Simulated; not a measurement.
**Li3As (model cell, started as anti-ReO3 type): phonons and vibrational spectra**

Task: relax Li3As (model cell, started as anti-ReO3 type), then find its harmonic phonons.

Main program and level: unnamed code; DFT PBEsol, scalar-relativistic, plane waves, PAW; PAW set soft_1.

Report form: the programs' logs are mostly left out.

The structure was built from a prototype and need not be the compound's stable phase.

### Step 1. The starting structure

The structure is cubic, space group Pm-3m (No. 221). Conventional cell: a = 5.058 Å, b = 5.058 Å, c = 5.058 Å, α = 90.00°, β = 90.00°, γ = 90.00°. Nearest to As lie 6 Li at 2.53 Å. Li has 2 As at 2.53 Å nearest. Farther neighbours are not listed.

Structure file:

```cif
data_structure
_symmetry_space_group_name_H-M 'Pm-3m'
_symmetry_Int_Tables_number 221
_cell_length_a 5.0580
_cell_length_b 5.0580
_cell_length_c 5.0580
_cell_angle_alpha 90.000
_cell_angle_beta 90.000
_cell_angle_gamma 90.000
_cell_volume 129.40
loop_
_atom_site_label
_atom_site_type_symbol
_atom_site_symmetry_multiplicity
_atom_site_Wyckoff_symbol
_atom_site_fract_x
_atom_site_fract_y
_atom_site_fract_z
_atom_site_occupancy
As1 As 1 a 0.00000 0.00000 0.00000 1
Li1 Li 3 d 0.50000 0.00000 0.00000 1
```

### Step 2. Bringing the structure to rest

Harmonic phonons are second derivatives at a point where the forces vanish, and they are wanted at zero stress, so atoms and cell are relaxed first.

Contents of input.yaml:

```yaml
crystal:
  lattice:
    - [5.058, 0.0, 0.0]
    - [0.0, 5.058, 0.0]
    - [0.0, 0.0, 5.058]
  atoms:
    - { symbol: As, position: [0.0, 0.0, 0.0] }
    - { symbol: Li, position: [0.5, 0.0, 0.0] }
    - { symbol: Li, position: [0.0, 0.5, 0.0] }
    - { symbol: Li, position: [0.0, 0.0, 0.5] }
kpoints:
  mp_grid: { grid: [6, 6, 6] }
hamiltonian:
  xc: pbesol
  pseudopotentials: { kind: paw, paw: { folder: soft_1 }, xc_functional: pbe }
scf:
  occupations: { method: gaussian, width: 0.02 }
output:
  forces: true
  stress: true
  eigenvalues: true
  write_density: true
  write_potential: true
  elf: true
  volumetric_format: npy
relax:
  adjacent_minimum: "off"
  f_tol: 0.005
  max_steps: 80
  cell: { stress_tol: 0.05 }
```

Started as:

```console
dft run input.yaml --threads 4 --pin off --max-ram 10240MiB --backend cpu --events-out ev --progress --plain --runs-dir out
```

Run time: 3.5 s. Hardware: 4 threads of Intel Xeon Platinum 8488C (Sapphire Rapids), shared host; peak memory 0.57 GiB; 11 s of CPU time.

The steps of the relaxation:

```csv
step,energy less that of the first step (eV),largest force component (eV/Å),pressure (GPa),volume (Å³)
1,0.0000,0.0000,-1.65,129.40
2,-0.0708,0.0000,-0.48,119.18
3,-0.0758,0.0000,0.08,115.41
4,-0.0759,0.0000,0.00,115.94
5*,-0.0756,0.0000,0.00,115.94
```

Relaxation steps marked * repeat the geometry before them on a plane-wave basis chosen anew for their cell, so energy and pressure can jump there.

Forces are held to the 48 operations that the run works with; a distortion that breaks them can't arise in this run.

```csv
"conventional cell, symmetrised",before,after,change
a (Å),5.058,4.876,-3.6 %
b (Å),5.058,4.876,-3.6 %
c (Å),5.058,4.876,-3.6 %
volume (Å³/atom),32.35,28.99,-10.4 %
```

Final coordinates:

```cif
data_structure
_symmetry_space_group_name_H-M 'P 1'
_symmetry_Int_Tables_number 1
_cell_length_a 4.8762
_cell_length_b 4.8762
_cell_length_c 4.8762
_cell_angle_alpha 90.000
_cell_angle_beta 90.000
_cell_angle_gamma 90.000
_cell_volume 115.94
loop_
_atom_site_label
_atom_site_type_symbol
_atom_site_fract_x
_atom_site_fract_y
_atom_site_fract_z
_atom_site_occupancy
As1 As 0.00000 0.00000 0.00000 1
Li2 Li 0.50000 0.00000 0.00000 1
Li3 Li 0.00000 0.50000 0.00000 1
Li4 Li 0.00000 0.00000 0.50000 1
```

This step gave:

| Property | Result |
| --- | --- |
| pressure | -0.004231 GPa |
| gap on the k-mesh | 1.480 eV |
| volume per atom | 28.99 Å³ |
| direct gap on mesh | 1.924 eV |

ELF in the ac plane at fractional y = 0.000, with atoms of As and Li within 0.2 Å of it. It is the smooth field of the valence electrons, not physical close to the nuclei.

Ten even steps from '_' (0.02) to '@' (0.96), each cell a mean:
```
..--**##++__**%%--..####++..
++**##%%**..__..__--######++
####%%##**::______==##%%####
++**####**--____..==**##**++
....::----..____..::--::....
##--______________________**
@@++____________________..%%
--..__......______......__::
::--==++==::____..--++++==::
########**--____..++########
**####%%**..______==########
::==####++__--++..::####**--
__::**##==..%%@@==..####==__
```
Columns run along a (4.9 Å), rows up along c (4.9 Å). Atoms in or near the plane, at fractional coordinates: As at (0.00, 0.00), Li at (0.50, 0.00), Li at (0.00, 0.50).

Valence density in the ac plane at fractional y = 0.000, with atoms of As and Li within 0.2 Å of it. It is the smooth field of the valence electrons, not physical close to the nuclei.

Values in e/Å³, 13 rows by 14 columns, each cell a mean:
```
20  6  1  0  0  0  3  4  1  0  0  1  2 12
 2  1  0  0  0  0  0  0  0  0  0  0  1  1
 0  0  0  0  0  0  0  0  0  0  0  0  0  0
 0  0  0  0  0  0  0  0  0  0  0  0  0  0
 0  0  0  0  0  0  0  0  0  0  0  0  0  0
 5  1  0  0  0  0  0  0  0  0  0  0  0  3
 7  2  0  0  0  0  0  0  0  0  0  0  0  4
 2  0  0  0  0  0  0  0  0  0  0  0  0  1
 0  0  0  0  0  0  0  0  0  0  0  0  0  0
 0  0  0  0  0  0  0  0  0  0  0  0  0  0
 1  1  0  0  0  0  0  0  0  0  0  0  0  1
 8  3  1  0  0  0  1  2  0  0  0  0  1  5
35 10  1  0  0  0  5  7  2  0  0  1  3 21
```
Columns run along a (4.9 Å), rows up along c (4.9 Å). Atoms in or near the plane, at fractional coordinates: As at (0.00, 0.00), Li at (0.50, 0.00), Li at (0.00, 0.50).

Electrostatic potential energy in the ac plane at fractional y = 0.000, with atoms of As and Li within 0.2 Å of it. With pseudopotentials it is smooth inside the atoms' cores, unlike the true potential.

Ten even steps from '0' (-31 eV) to '9' (8 eV), each cell a mean:
```
97477510277549
44688755678744
67888877888876
78888888888887
56788888888875
02688888888751
01688888888740
24788888888863
77888888888887
77888888888887
45788776788864
85478632478647
98467400167559
```
Columns run along a (4.9 Å; values clipped at the 3rd and 97th percentile), rows up along c (4.9 Å). Atoms in or near the plane, at fractional coordinates: As at (0.00, 0.00), Li at (0.50, 0.00), Li at (0.00, 0.50).

In this step the volume went from 32.35 to 28.99 Å³/atom.

### Step 3. Bringing the structure to rest

The relaxation is repeated from its end on the same settings, as a check that it has come to rest.

input.yaml, as its differences from that of step 2:

```diff
@@ -2,5 +2,5 @@
   lattice:
-    - [5.058, 0.0, 0.0]
-    - [0.0, 5.058, 0.0]
-    - [0.0, 0.0, 5.058]
+    - [4.8761888515, 0.0, 0.0]
+    - [0.0, 4.8761888515, 0.0]
+    - [0.0, 0.0, 4.8761888515]
   atoms:
```

Run time: 2 s. Hardware: 4 threads; peak memory 0.55 GiB; 6.1 s of CPU time.

Little changed from the start: no atom moved by 0.005 Å and no cell edge by 0.1 %.

Numbers from this step:

```yaml
pressure: -0.004225 GPa
```

In this step the volume went from 28.99 to 28.99 Å³/atom.

### Step 4. Relaxing to small forces for the phonons, k-mesh 6×6×6

Phonons need a cell at rest on their own settings, so the relaxation is repeated with tight tolerances on forces and stress on the k mesh and occupations of the first response run.

input.yaml, the sections that differ from step 3:

```yaml
scf:
  occupations: { method: fixed }
output:
  forces: true
  stress: true
  eigenvalues: true
relax:
  adjacent_minimum: "off"
  f_tol: 0.001
  max_steps: 60
  cell: { stress_tol: 0.01 }
# crystal, kpoints, hamiltonian: as in step 3
```

Elapsed: 1.7 s, on 4 threads; peak memory 0.52 GiB.

Little changed from the start: no atom moved by 0.005 Å and no cell edge by 0.1 %.

This step gave:

```yaml
pressure: -0.004228 GPa
```

The forces vanish by symmetry and the pressure is -0.004 GPa, within the tolerances set. The cell now holds 28.99 Å³/atom.

### Step 5. A first phonon run

The phonons are first tried on the mesh that the gap suggested.

input.yaml, as its differences from that of step 4:

```diff
@@ -18,9 +18,7 @@
 output:
-  forces: true
-  stress: true
   eigenvalues: true
-relax:
-  adjacent_minimum: "off"
-  f_tol: 0.001
-  max_steps: 60
-  cell: { stress_tol: 0.01 }
+phonons:
+  method: dfpt
+  dielectric: true
+  rigid_motions: translations
+  raman: true
```

Wall time 58 s (4 threads); peak memory 1.2 GiB.

This step gave:

- sum-rule residual before enforcement: 4.48e-5 eV/Å²
- miss of the charge sum rule: 5.49e-5 e
- estimated error of the dielectric tensor: 0.009987
- estimated error of the Born charges: 0.01586 e
- point group: m-3m
- highest optical mode at the zone centre (no LO-TO term): 498.9 cm⁻¹
- lowest optical zone-centre mode: 140.3 cm⁻¹
- mean high-frequency dielectric constant: 4.069
- largest Born charge (third of the trace): -1.809 e
- mean static dielectric constant: 5.044
- top of the zone-centre spectrum with the field: 527.0 cm⁻¹

The highest optical mode at Γ without the field comes at 498.9 cm⁻¹, but the log warns of the mesh: “the force constants stand on the 6×6×6 k-mesh, whose period is 13.70 times the interband length at k = (0.0000, 0.0000, 0.0000), direct gap 1.924 eV, under 14: take them and everything formed from them as unconverged”.

### Step 6. Relaxing to small forces for the phonons, k-mesh 8×8×8

The k mesh is raised to 8×8×8 since a zone-centre run on the first mesh warned that it was too coarse for the force constants, and the cell is relaxed again on it.

input.yaml, the sections that differ from step 5:

```yaml
kpoints:
  mp_grid: { grid: [8, 8, 8] }
output:
  forces: true
  stress: true
  eigenvalues: true
relax:
  adjacent_minimum: "off"
  f_tol: 0.001
  max_steps: 60
  cell: { stress_tol: 0.01 }
# crystal, hamiltonian, scf: as in step 5
# phonons: removed
```

Run time: 2.6 s. Hardware: 4 threads; peak memory 0.56 GiB; 8.7 s of CPU time.

Little changed from the start: no atom moved by 0.005 Å and no cell edge by 0.1 %.

This step gave:

| Item | Value |
| --- | --- |
| pressure | -0.004349 GPa |

The forces vanish by symmetry and the pressure is -0.004 GPa, within the tolerances set. The cell now holds 28.99 Å³/atom.

### Step 7. Zone-centre response

The zone centre comes first: it holds the modes that light can see, as far as symmetry allows. The response to a homogeneous field gives the Born charges and the dielectric tensor, and its change with displacement the Raman tensors.

input.yaml, as its differences from that of step 6:

```diff
@@ -18,9 +18,7 @@
 output:
-  forces: true
-  stress: true
   eigenvalues: true
-relax:
-  adjacent_minimum: "off"
-  f_tol: 0.001
-  max_steps: 60
-  cell: { stress_tol: 0.01 }
+phonons:
+  method: dfpt
+  dielectric: true
+  rigid_motions: translations
+  raman: true
```

Run time: 70 s. Hardware: 4 threads; peak memory 1.7 GiB.

This step gave:

```yaml
sum_rule_residual_before_enforcement: 4.47e-5 eV/Å²
miss_of_the_charge_sum_rule: 2.26e-4 e
estimated_error_of_the_dielectric_tensor: 0.009851
estimated_error_of_the_born_charges: 0.01593 e
```

Without the LO-TO term. Patterns of degenerate modes are one choice out of their space. Modes at Γ, with each element's share of the kinetic energy:

```csv
mode,frequency (cm⁻¹),symmetry,As %,Li %
1,0.0,acoustic,78,22
2,0.0,acoustic,78,22
3,0.0,acoustic,78,22
4,140.3,T2u,0,100
5,140.3,T2u,0,100
6,140.3,T2u,0,100
7,159.7,T1u,14,86
8,159.7,T1u,14,86
9,159.7,T1u,14,86
10,498.9,T1u,7,93
11,498.9,T1u,7,93
12,498.9,T1u,7,93
```

Displacements in mode 6 (140.3 cm⁻¹), the largest set to 1:
```
As1  0.00  0.00  0.00
Li2  0.00 -0.03 -1.00
Li3 -0.42  0.00  1.00
Li4  0.42  0.03  0.00
```

Displacements in mode 9 (159.7 cm⁻¹), the largest set to 1:
```
As1 -0.01 -0.05 -0.18
Li2  0.00  0.28  1.00
Li3  0.04 -0.03  1.00
Li4  0.04  0.28 -0.10
```

Optical modes at the zone centre, without and with the macroscopic field of the longitudinal modes; each column is sorted by frequency, so a row need not hold one and the same mode. Modes with and without the field, by row:

```csv
rank among optical modes,no field (cm⁻¹),"q along (1, 0, 0) (cm⁻¹)"
1,140.3,140.3
2,140.3,140.3
3,140.3,140.3
4,159.7,159.7
5,159.7,159.7
6,159.7,168.3
7,498.9,498.9
8,498.9,498.9
9,498.9,527
```

Born charge (rows field, columns displacement) (e), principal values of the symmetric part by kind of site:

```csv
atom,atoms with these values,low,middle,high,mean
As1,1,-1.81,-1.81,-1.81,-1.81
Li2,3,0.26,0.26,1.29,0.60
```

In full for Li2:

```
1.29 0.00 0.00
0.00 0.26 0.00
0.00 0.00 0.26
```

High-frequency dielectric tensor:

```
4.07 0.00 0.00
0.00 4.07 0.00
0.00 0.00 4.07
```

Static dielectric tensor (ions relaxed, fixed cell):

```
5.04 0.00 0.00
0.00 5.04 0.00
0.00 0.00 5.04
```

Transverse modes. Infrared lines, with heights relative to the strongest:

```csv
position (cm⁻¹),label,relative intensity
140,T2u,0.0
160,T1u,11
499,T1u,100
```

Before it was imposed, the acoustic sum rule was missed by 4.5e-5 eV/Å² and the charge sum rule by 2.3e-4 e. Small misses are needed for a sound result but don't prove that mesh and cutoff are converged. Against the first mesh the highest mode moved by +0.0 cm⁻¹. The lowest optical mode is real, 140 cm⁻¹.

### Step 8. Phonons on a q mesh

Stability and thermal properties need the whole zone. Linear response on a 2×2×2 q mesh gives force constants as far as a supercell of that size would, and the tensors from the zone-centre run are typed in so that the long-range dipole term is interpolated apart.

input.yaml, the sections that differ from step 7:

```yaml
phonons:
  method: dfpt
  qmesh: [2, 2, 2]
  temperatures: { t_max: 1000, t_step: 50 }
  qpath:
    path:
      - [[0.0, 0.0, 0.0], [0.0, 0.5, 0.0], [0.5, 0.5, 0.0], [0.0, 0.0, 0.0], [0.5, 0.5, 0.5], [0.0, 0.5, 0.0]]
      - [[0.5, 0.5, 0.5], [0.5, 0.5, 0.0]]
    npoints: 10
  non_analytic_term:
    high_frequency_dielectric_tensor: [[4.0691, 0.0, 0.0], [0.0, 4.0691, 0.0], [0.0, 0.0, 4.0691]]
    born_effective_charges:
      - { species: As, tensor: [[-1.8089, 0.0, 0.0], [0.0, -1.8089, 0.0], [0.0, 0.0, -1.8089]] }
      - { species: Li, tensor: [[1.2924, 0.0, 0.0], [0.0, 0.2582, 0.0], [0.0, 0.0, 0.2582]] }
      - { species: Li, tensor: [[0.2582, 0.0, 0.0], [0.0, 1.2924, 0.0], [0.0, 0.0, 0.2582]] }
      - { species: Li, tensor: [[0.2582, 0.0, 0.0], [0.0, 0.2582, 0.0], [0.0, 0.0, 1.2924]] }
    source: "zone-centre run at this cell"
# crystal, kpoints, hamiltonian, scf, output: as in step 7
```

It took 65 s on 4 threads; peak memory 1 GiB.

Numbers from this step:

| Item | Value |
| --- | --- |
| sum-rule residual before enforcement | 2.57e-5 eV/Å² |
| lowest frequency on the path | 0 cm⁻¹ |
| highest frequency on the path or at a solved wavevector | 527 cm⁻¹ |
| mean frequency | 228 cm⁻¹ |
| Debye temperature (second moment) | 523 K |
| logarithmic mean frequency | 173.9 cm⁻¹ |
| lowest mode on the q mesh (acoustic modes at Γ apart) | 27.25 cm⁻¹ |
| zero-point energy per atom | 42.41 meV |
| heat capacity at 300 K | 21.88 J/(mol atoms K) |
| vibrational entropy at 300 K | 31.17 J/(mol atoms K) |
| edges of the widest gap between branches, on path and mesh | 273.5, 474.1 cm⁻¹ |

Frequencies (cm⁻¹) solved at each irreducible wavevector; negative means imaginary. Frequencies by wavevector, by row:

```csv
q in reciprocal lattice units,star,mode 1,mode 2,mode 3,mode 4,mode 10,mode 11,mode 12
0 0 0,1,0,0,0,140.3,498.9,498.9,498.9
0 0 -0.5,3,27.2,27.2,121.7,150,498.7,498.7,507.8
0 -0.5 -0.5,3,42,48.8,130.8,130.8,474.4,498.5,511.2
-0.5 -0.5 -0.5,1,44.9,44.9,44.9,153.9,474.1,474.1,514.9
```

Interpolated from a 2×2×2 q mesh, with the LO-TO term (at Γ the limit along the path; where Γ stands inside the path, tables give the limit on arrival). The phonon branches at the labelled points (cm⁻¹):

```csv
point,branch 1,branch 2,branch 3,branch 4,branch 9,branch 10,branch 11,branch 12
Γ,0,0,0,140,168,499,499,527
halfway,22,22,94,145,170,499,499,518
X,27,27,122,150,182,499,499,508
halfway,37,76,100,133,241,483,499,513
M,42,49,131,131,274,474,498,511
halfway,33,79,101,115,216,488,499,519
Γ,0,0,0,140,168,499,499,527
halfway,77,77,98,112,216,488,488,521
R,45,45,45,154,265,474,474,515
halfway,71,82,82,111,238,481,487,517
X,27,27,122,150,182,499,499,508
jump to R,45,45,45,154,265,474,474,515
halfway,47,76,76,111,269,474,484,516
M,42,49,131,131,274,474,498,511
```

(Part 1 of 2 ends here.)

[Logs are printed without paths, hosts, clocks, repeated set-up lines and the standing remarks that a program may print on its own settings, such as how far it seeks lower states.]

[Hosts, paths, dates, database ids (printed as entryN), source tags and the programs' standing remarks are cut or masked in the printed files.]
